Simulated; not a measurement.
# From LDA to G0W0: VBiO4 (Clinobisvanite), part 2 of 3

Aim: the quasiparticle gap of VBiO4 (Clinobisvanite), starting from LDA.

LDA, then G0W0 on it, plane waves, PAW. Known limits of the many-body steps: finite bands, screening cutoff and k mesh; no spin-orbit coupling in G0W0; no spin polarisation.

So far. Step 2 (Bands along the symmetry lines): Over mesh and path the gap is 2.176 eV, from k = (0.000, 0.000, 0.333) to k = (0.167, 0.167, 0.167). The least direct gap found is 2.252 eV, at k = (0.167, 0.167, 0.167). The pressure in this cell is -6 GPa; the cell is kept.

## Step 3: One-shot GW

G0W0 replaces the xc potential by a self-energy built once from the orbitals of the start. Levels are corrected in the window of bands that the input names, at points of the mesh.

This step: G0W0 on LDA, plane waves, PAW.

File input.yaml:

```yaml
crystal:
  lattice:
    - [3.6235830947, -5.8486, 0.0]
    - [3.6235830947, 5.8486, 0.0]
    - [-3.5500110127, 0.0, 3.6473943918]
  atoms:
    - { symbol: V, position: [0.87, 0.13, 0.75] }
    - { symbol: V, position: [0.13, 0.87, 0.25] }
    - { symbol: Bi, position: [0.3665, 0.6335, 0.75] }
    - { symbol: Bi, position: [0.6335, 0.3665, 0.25] }
    - { symbol: O, position: [0.9383, 0.3547, 0.6388] }
    - { symbol: O, position: [0.6453, 0.0617, 0.8612] }
    - { symbol: O, position: [0.0617, 0.6453, 0.3612] }
    - { symbol: O, position: [0.3547, 0.9383, 0.1388] }
    - { symbol: O, position: [0.8113, 0.7099, 0.8796] }
    - { symbol: O, position: [0.2901, 0.1887, 0.6204] }
    - { symbol: O, position: [0.1887, 0.2901, 0.1204] }
    - { symbol: O, position: [0.7099, 0.8113, 0.3796] }
kpoints:
  mp_grid: { grid: [4, 4, 4] }
hamiltonian:
  xc: lda
scf:
  occupations: { method: fixed }
gw:
  n_empty_bands: 847
  ecut_chi: 180.0
  qp_bands: [v4, c4]
  qp_kpoints: band_edges
  screening: { model: contour_deformation }
```

On the command line:

```sh
$ dft run input.yaml --threads 3 --pin off --max-ram 92160MiB --backend cuda --events-out ev --progress --plain --runs-dir out --devices 1 --max-vram 13GiB  # rebuilt from the run's record
```

Numbers of over 12 decimals in the logs are rounded to 6 here.

Log:

```text
GPUs: using 1 of 1 available (devices: 1).
[...]
GPU FFT provider: cuFFT
GPU libraries: cuBLAS 13.8.2, cuFFT 12.4.0, cuSOLVER 12.3.4
Crystal: 12 atoms, lattice volume = 154.598 Å³
Basis set: ecut = 420 eV, 3041 PW (Γ)
Bands: 64, of which v1, the nominal top of the filled ones, is band 52 counted from 1 (51 counted from 0)
Symmetry: 4 space group operations
[...]
k-points: 24 of 64
[...]
GPU buffer pool allocated for 82944 grid points (all kernels)
[...]
SCF iter   1: F=—  HF=-34338.364183 eV  |F-HF|=—  |Δ(HF+E_count)|=         —  Δρ=1.90e-2  dr2=5.22e-1  ethr=1.77e-3  ⟨swp⟩=4.0  Hψ=4600  notcnv=0  defer=201
[...]
SCF iter   9: F=-34338.252701 eV  HF=-34338.252701 eV  |F-HF|=1.59e-8  |Δ(HF+E_count)|=   4.33e-8  Δρ=3.82e-6  dr2=2.85e-8  ethr=9.62e-11  ⟨swp⟩=8.6  Hψ=5237  notcnv=0
SCF 1 converged in 9 iterations: F = -34338.252701 eV  dr2 = 2.85e-8
[...]
NSCF: frozen V_eff on 24 k-points, pencils in batches of 32, up to order 256
the band table was solved once the SCF had ended and its energy, with any forces and stress, was formed, with the checks that follow a solve (5762 applications of the Hamiltonian). They found nothing against the state; the energy, forces and stress were not computed again (output.eigenvalues in the input reference)
[...]
NSCF: frozen V_eff on 24 k-points
G₀W₀ screening: q 1/24
[... further progress lines ...]
[...]
SCF converged after 9 iterations
Free energy (F): -34338.252701 eV
[...]
Internal energy: -34338.252701 eV  (E = F + TS)
E sigma→0 (E₀):  -34338.252701 eV
Fermi energy:    8.072697 eV
[...]
--- Band table (eV; the first three rows and the last of 24) ---
  k-point 0: bands = [... 48 lower, 7.1428, 7.4507, 7.5070, 7.6654, 10.6044, 11.0442, 11.3615, 11.5448, ... 8 higher]
  k-point 1: bands = [... 48 lower, 7.1081, 7.2989, 7.5381, 8.0502, 10.6540, 10.8111, 11.0569, 11.2191, ... 8 higher]
  k-point 2: bands = [... 48 lower, 7.2507, 7.2507, 7.7105, 7.7105, 10.9497, 10.9497, 11.2445, 11.2445, ... 8 higher]
  k-point 23: bands = [... 48 lower, 7.2736, 7.2736, 7.8246, 7.8246, 11.0238, 11.0238, 11.2017, 11.2017, ... 8 higher]
--- G₀W₀: contour deformation, 7 samples at zero and on the imaginary axis and 1 off it, 64 q-points, 847 empty bands' worth ---
  eigenvalues of the whole cell's RPA ε∞ on this k-mesh (on a slab, of 1 + 4πα/V) = 5.9449, 6.8869, 7.2924; static W/v taken at q = 0 is 0.147708
  bands read: the sum over 899 bands ends inside a degenerate multiplet in 3 slots, whose members it reads at an even weight; the widest, k=2: bands 899 to 900 (counted from 1) at 1/2 each
  gw.qp_kpoints: band_edges: 24 of 24 stored k-points solved, in 1 pass; an edge of the gap read off the rows below is read off those points alone
    ik  band        ε_KS         Σx   Σc(E_QP)       V_xc       Z   E_QP_lin       E_QP  E_QP is
     0    49      7.1428   -23.6909     3.0194   -20.4413  0.7200     6.9115     6.9126  root
     0    50      7.4507   -25.2881     4.3826   -20.5770  0.7030     7.1198     7.1222  root
     0    51      7.5070   -25.6521     4.5802   -20.7314  0.7080     7.1640     7.1665  root
     0    52      7.6654   -25.7979     4.0454   -21.4595  0.7159     7.3709     7.3725  root
     0    53     10.6044   -15.8026    -6.0893   -23.1949  0.7211    11.9445    11.9074  root
     0    54     11.0442   -16.4836    -6.2097   -23.9966  0.7124    12.3892    12.3475  root
     0    55     11.3615   -17.1499    -6.5834   -25.0239  0.6842    12.7099    12.6520  root
     0    56     11.5448   -17.2217    -6.6273   -25.0574  0.6826    12.8118    12.7532  root
     1    49      7.1081   -25.3462     4.3808   -20.6593  0.7044     6.8000     6.8021  root
     1    50      7.2989   -25.4062     4.4745   -20.6037  0.7007     6.9684     6.9708  root
     1    51      7.5381   -25.6018     4.3504   -20.9393  0.7065     7.2239     7.2259  root
     1    52      8.0502   -24.2409     2.8349   -21.1894  0.7288     7.8329     7.8336  root
     1    53     10.6540   -15.7176    -5.9672   -22.8836  0.7193    11.8861    11.8528  root
     1    54     10.8111   -16.1907    -6.1310   -23.6149  0.7167    12.1426    12.1044  root
     1    55     11.0569   -15.9543    -5.9986   -23.1862  0.7114    12.3291    12.2903  root
     1    56     11.2191   -16.6714    -6.3670   -24.3265  0.7019    12.5540    12.5071  root
     2    49      7.2507   -25.2352     4.3389   -20.5875  0.7038     6.9399     6.9420  root
     2    50      7.2507   -25.2352     4.3389   -20.5875  0.7038     6.9399     6.9420  root
     2    51      7.7105   -24.4422     3.1437   -21.0066  0.7294     7.4171     7.4186  root
     2    52      7.7105   -24.4422     3.1437   -21.0066  0.7294     7.4171     7.4186  root
     2    53     10.9497   -16.4202    -6.2239   -23.8902  0.7020    12.2388    12.1959  root
     2    54     10.9497   -16.4202    -6.2239   -23.8902  0.7020    12.2388    12.1959  root
     2    55     11.2445   -15.8104    -6.0682   -23.1410  0.7171    12.5457    12.5069  root
     2    56     11.2445   -15.8104    -6.0682   -23.1410  0.7171    12.5457    12.5069  root
     3    49      7.2816   -25.4358     4.3768   -20.7424  0.7052     6.9629     6.9650  root
     3    50      7.3201   -25.0490     4.2803   -20.4379  0.7074     6.9870     6.9894  root
     3    51      7.4720   -25.5867     4.3149   -20.9623  0.7084     7.1605     7.1625  root
     3    52      7.7937   -24.3271     3.0676   -21.0415  0.7243     7.5749     7.5757  root
     3    53     10.6462   -15.9067    -6.1310   -23.3303  0.7203    11.9762    11.9389  root
     3    54     10.9867   -16.2613    -6.1303   -23.6548  0.7103    12.2904    12.2499  root
     3    55     11.1034   -16.6225    -6.4061   -24.2966  0.6960    12.4191    12.3715  root
     3    56     11.2274   -16.5137    -6.1649   -23.9230  0.7051    12.5146    12.4718  root
     4    49      7.1691   -25.3392     4.3991   -20.6228  0.7014     6.8495     6.8518  root
     4    50      7.2653   -25.4977     4.3987   -20.7770  0.7056     6.9410     6.9433  root
     4    51      7.6809   -25.2750     3.7859   -21.2038  0.7169     7.3941     7.3956  root
     4    52      8.0358   -24.6103     3.0388   -21.3168  0.7296     7.7800     7.7810  root
     4    53     10.4249   -15.5700    -6.0244   -22.8343  0.7199    11.6989    11.6647  root
     4    54     11.0664   -15.9582    -6.1416   -23.3554  0.7129    12.3622    12.3221  root
     4    55     11.1877   -16.0829    -6.1116   -23.4496  0.7120    12.4834    12.4428  root
     4    56     11.2374   -16.6354    -6.4730   -24.4153  0.6972    12.5951    12.5444  root
[...]
22    53     10.6197   -16.0098    -6.0778   -23.3323  0.7135    11.9014    11.8644  root
    22    54     11.0765   -16.7247    -6.3460   -24.3370  0.6978    12.3892    12.3428  root
    22    55     11.2456   -16.7726    -6.5913   -24.6999  0.6958    12.6340    12.5816  root
    22    56     11.3148   -15.9197    -6.1202   -23.3035  0.7171    12.6180    12.5784  root
    23    49      7.2736   -25.3857     4.5379   -20.5100  0.7027     6.9331     6.9357  root
    23    50      7.2736   -25.3857     4.5379   -20.5100  0.7027     6.9331     6.9357  root
    23    51      7.8246   -24.5058     3.0399   -21.1868  0.7318     7.5442     7.5454  root
    23    52      7.8246   -24.5058     3.0399   -21.1868  0.7318     7.5442     7.5454  root
    23    53     11.0238   -16.6484    -6.4066   -24.3320  0.6954    12.3493    12.3008  root
    23    54     11.0238   -16.6484    -6.4066   -24.3320  0.6954    12.3493    12.3008  root
    23    55     11.2017   -15.8890    -6.0720   -23.2312  0.7178    12.5108    12.4720  root
    23    56     11.2017   -15.8890    -6.0720   -23.2312  0.7178    12.5108    12.4720  root
```

It took 4.3 min on 1 × NVIDIA H100 80GB HBM3 (shared by 6 runs) with 3 threads of AMD EPYC 7R13 (Zen 3), shared host; peak memory 4.9 GiB; 7.8 min of CPU time.

Numbers from this step:

```yaml
bands_summed: 899
rpa_eps_infinity_on_this_mesh_eigenvalues: 5.945, 6.887, 7.292
plane_waves_in_the_screening_matrix: 841
q_points_in_the_mesh: 64
g0w0_gap_over_the_corrected_points: 3.792 eV
k_of_the_valence_top: 0, 0, 0.25
k_of_the_conduction_bottom: 0, -0.5, -0.5
starting_gap_on_the_mesh: 2.276 eV
z_at_the_valence_top: 0.7288
z_at_the_conduction_bottom: 0.7189
least_direct_g0w0_gap_over_the_corrected_points: 3.816 eV
```

Over all 24 irreducible mesh points the G0W0 gap is 3.792 eV, from k = (0.000, 0.000, 0.250) to k = (0.000, -0.500, -0.500). The LDA gap of this run on the mesh is 2.276 eV. Other states bound it: the two that bound the G0W0 gap lie 2.299 eV apart in LDA, so state for state the correction is 3.792 − 2.299 = +1.493 eV, while gap against gap it is 3.792 − 2.276 = +1.516 eV. The start of this run differs from the step before in mesh (6×6×6 and 4×4×4).

Labels follow the order of the start: v1 is the top filled band, c1 the lowest empty one; levels that stay degenerate share a row, the window can cut a multiplet, doubted levels are not marked in this list, bands outside the window were not corrected, and the list may be a part of the corrected levels. Levels before and after the correction, in eV, zero at the valence-band top of each column:

|  | conduction bottom | valence top |
| --- | --- | --- |
| Kohn-Sham | 2.28 | 0.00 |
| G0W0 | 3.79 | 0.00 |

|  | level | occupation | energy (eV) |
| --- | --- | --- | --- |
| Kohn-Sham | (0 0 0.25) v3 | 2 | -0.774 |
| Kohn-Sham | (0 0 0.25) v2 | 2 | -0.535 |
| Kohn-Sham | (0 0 0.25) v1 | 2 | -0.023 |
| Kohn-Sham | (0 0 0.25) c1 | 0 | 2.581 |
| Kohn-Sham | (0 0 0.25) c2 | 0 | 2.738 |
| Kohn-Sham | (0 0 0.25) c3 | 0 | 2.984 |
| Kohn-Sham | (0 -0.5 -0.5) v3 | 2 | -0.793 |
| Kohn-Sham | (0 -0.5 -0.5) v2 | 2 | -0.424 |
| Kohn-Sham | (0 -0.5 -0.5) v1 | 2 | -0.160 |
| Kohn-Sham | (0 -0.5 -0.5) c1 | 0 | 2.276 |
| Kohn-Sham | (0 -0.5 -0.5) c2 | 0 | 2.653 |
| Kohn-Sham | (0 -0.5 -0.5) c3 | 0 | 3.168 |
| G0W0 | (0 0 0.25) v3 | 2 | -0.863 |
| G0W0 | (0 0 0.25) v2 | 2 | -0.608 |
| G0W0 | (0 0 0.25) v1 | 2 | 0.000 |
| G0W0 | (0 0 0.25) c1 | 0 | 4.019 |
| G0W0 | (0 0 0.25) c2 | 0 | 4.271 |
| G0W0 | (0 0 0.25) c3 | 0 | 4.457 |
| G0W0 | (0 -0.5 -0.5) v3 | 2 | -0.855 |
| G0W0 | (0 -0.5 -0.5) v2 | 2 | -0.462 |
| G0W0 | (0 -0.5 -0.5) v1 | 2 | -0.164 |
| G0W0 | (0 -0.5 -0.5) c1 | 0 | 3.792 |
| G0W0 | (0 -0.5 -0.5) c2 | 0 | 4.097 |
| G0W0 | (0 -0.5 -0.5) c3 | 0 | 4.677 |

The parts of the quasiparticle energy for the two states that bound the G0W0 gap, in eV on the run's own scale (QP = start + Σx + Σc − Vxc, with Σc at the quasiparticle energy):

| edge | k | band | start | Σx | Σc | Vxc | Z | QP |
| --- | --- | --- | --- | --- | --- | --- | --- | --- |
| valence top | (0.000, 0.000, 0.250) | 52 | 8.050 | −24.241 | 2.835 | −21.189 | 0.729 | 7.834 |
| conduction bottom | (0.000, -0.500, -0.500) | 53 | 10.349 | −15.526 | −6.251 | −23.052 | 0.719 | 11.625 |

## Step 4: Spin-orbit coupling

This run has two-component orbitals with spin-orbit coupling.

This step: DFT, LDA with spin-orbit coupling, plane waves, PAW.

input.yaml, the sections that differ from step 3:

```yaml
kpoints:
  mp_grid: { grid: [6, 6, 6] }
  band_path:
    path:
      - [0.0, 0.0, 0.0]
      - [0.0, 0.0, 0.5]
      - [-0.25874073, 0.25874073, 0.5]
      - [-0.74125927, -0.25874073, 0.5]
      - [-0.5, -0.5, 0.5]
      - [-0.5, 0.5, 0.0]
      - [-0.5, 0.0, 0.5]
      - [-0.5, 0.0, 0.0]
      - [0.0, 0.0, 0.3333333333]
      - [0.1666666667, 0.1666666667, 0.1666666667]
    npoints: 1
scf:
  occupations: { method: fixed }
  n_extra_bands: 16
magnetization:
  noncollinear: true
  spin_orbit: true
output:
  eigenvalues: true
  forces: true
  stress: true
# crystal, hamiltonian: as in step 3
# gw: removed
```

Log:

```text
[...]
GPUs: using 1 of 1 available (devices: 1).
[...]
non-collinear run that drives no moment, with spin-orbit: no starting moment large enough to seed its density (crystal.atoms[].spin), no starting occupations that ask for one, no magnetisation constraint and no magnetic field, so the semilocal B_xc is pinned to zero
[...]
GPU FFT provider: cuFFT
GPU libraries: cuBLAS 13.8.2, cuFFT 12.4.0, cuSOLVER 12.3.4
Crystal: 12 atoms, lattice volume = 154.598 Å³
Basis set: ecut = 420 eV, 3041 PW (Γ)
Bands: 120, of which v1, the nominal top of the filled ones, is band 104 counted from 1 (103 counted from 0)
Symmetry: 4 space group operations + 4 with time reversal
[...]
k-points: 68 of 216
Projection manifold: j_resolved (fully-relativistic pseudo-atomic orbitals)
[...]
GPU buffer pool allocated for 82944 grid points (all kernels)
[...]
SCF iter   1: F=—  HF=-34420.417191 eV  |F-HF|=—  |Δ(HF+E_count)|=         —  Δρ=8.40e-2  dr2=1.89e1  dr2_m=0.00e0 (ungated)  ethr=3.10e-3  |M|=0.00e0 ∫|m|=0.00e0 μB  |m|>n=0.0e0 m-floor=0.0e0 τ_xc=0.0e0  β_m=0.30  ⟨swp⟩=4.3  Hψ=15080  notcnv=0  defer=626
[...]
spin=Noncollinear: Resta preconditioning applied to the charge; magnetization (m_x, m_y, m_z) channels mix plain (no charge-response kernel on spin).
[...]
site 10: m = (+0.0000, +0.0000, +0.0000) μB, |m| = 0.0000 μB  (R = 0.70 Å)
  site 11: m = (+0.0000, +0.0000, +0.0000) μB, |m| = 0.0000 μB  (R = 0.70 Å)
Free energy (F): -34417.215507 eV
[...]
Internal energy: -34417.215507 eV  (E = F + TS)
E sigma→0 (E₀):  -34417.215507 eV
Fermi energy:    8.137982 eV
[...]
--- Forces (eV/Å), atoms counted from 1 ---
  atom   1  V     -0.00000000    -0.00840301    -0.00000000
  atom   2  V      0.00000000     0.00840301     0.00000000
  atom   3  Bi    -0.00000000    -0.09285176    -0.00000000
  atom   4  Bi     0.00000000     0.09285176     0.00000000
  atom   5  O     -0.24637093    -0.13707663     0.07060009
  atom   6  O      0.24637093    -0.13707663    -0.07060009
  atom   7  O      0.24637093     0.13707663    -0.07060009
  atom   8  O     -0.24637093     0.13707663     0.07060009
  atom   9  O      0.08030783    -0.17700484     0.15263143
  atom  10  O     -0.08030783    -0.17700484    -0.15263143
  atom  11  O     -0.08030783     0.17700484    -0.15263143
  atom  12  O      0.08030783     0.17700484     0.15263143
  max |Σ_I F_I| component: 5.55e-17 eV/Å
--- Stress (GPa, compression-positive) ---
       -6.137084       0.000000       0.005603
        0.000000      -6.012197      -0.000000
        0.005602      -0.000000      -6.397857
  P = ⅓ Tr σ = -6.1824 GPa (-61.824 kbar)
--- Band table (eV; the first three rows and the last of 68) ---
  k-point 0: bands = [... 100 lower, 7.4512, 7.4512, 7.6218, 7.6218, 10.3979, 10.3979, 10.8969, 10.8969, ... 12 higher]
  k-point 1: bands = [... 100 lower, 7.4720, 7.4720, 7.7033, 7.7033, 10.3781, 10.3781, 10.8027, 10.8027, ... 12 higher]
  k-point 2: bands = [... 100 lower, 7.4636, 7.4636, 8.1380, 8.1380, 10.3145, 10.3145, 10.6937, 10.6937, ... 12 higher]
  k-point 67: bands = [... 100 lower, 7.8034, 7.8034, 7.8034, 7.8034, 10.7753, 10.7753, 10.7753, 10.7753, ... 12 higher]
[key lines of the parts left out:]
SCF converged after 11 iterations
Magnetization: |M| = 0.0000 μB,  M = (+0.0000, +0.0000, +0.0000) μB
```

It took 8.5 s on 1 × NVIDIA H100 80GB HBM3 (shared by 6 runs) with 3 threads; peak memory 1.2 GiB.

Numbers from this step:

| Item | Value |
| --- | --- |
| pressure | -6.182 GPa |
| gap | 2.022 eV |
| valence top at | k = (0.000, 0.000, 0.333) |
| conduction bottom at | k = (0.167, 0.167, 0.167) |
| least direct gap | 2.104 eV |

Over mesh and listed points the gap is 2.022 eV, from k = (0.000, 0.000, 0.333) to k = (0.167, 0.167, 0.167). The least direct gap found is 2.104 eV, at k = (0.167, 0.167, 0.167). The pressure in this cell is -6 GPa; the cell is kept. LDA+SOC against LDA: 2.022 − 2.176 = −0.154 eV, with the same mesh, set of files (read in its fully relativistic form for the spin-orbit run) and cutoff, and both edges at the same k points. The spin-orbit run sees mesh and listed points alone, so its gap is an upper bound: the coupling can move an edge off these points, and the change over the zone, its sign included where it is small, is not known.

(Continued in part 3 of 3.)

[Paths, hosts, dates, memory and timing lines, banners, echoed tables and standing remarks are left out of the program output.]

[Logs are printed without paths, hosts, clocks, repeated set-up lines and the standing remarks that a program may print on its own settings, such as how far it seeks lower states.]

[Runs of the session that timed out or met a known fault of the program may be left out.]

[Cells called generated may have been cut or substituted from an entry of the Crystallography Open Database or the Materials Project.]

[Hosts, paths, dates, database ids (printed as entryN), source tags and the programs' standing remarks are cut or masked in the printed files.]

[Where an RPA ε∞ is given, it is that of the G0W0 mesh and is not shown converged in it. Names of k-points follow the symmetry that the program found, which can be lower than the space group named. Band edges on a path are those of the sampled points; other points can move an edge, and change direct to indirect where valleys lie close.]

[Hybrid gaps are those of their k-mesh and are not shown converged in it.]
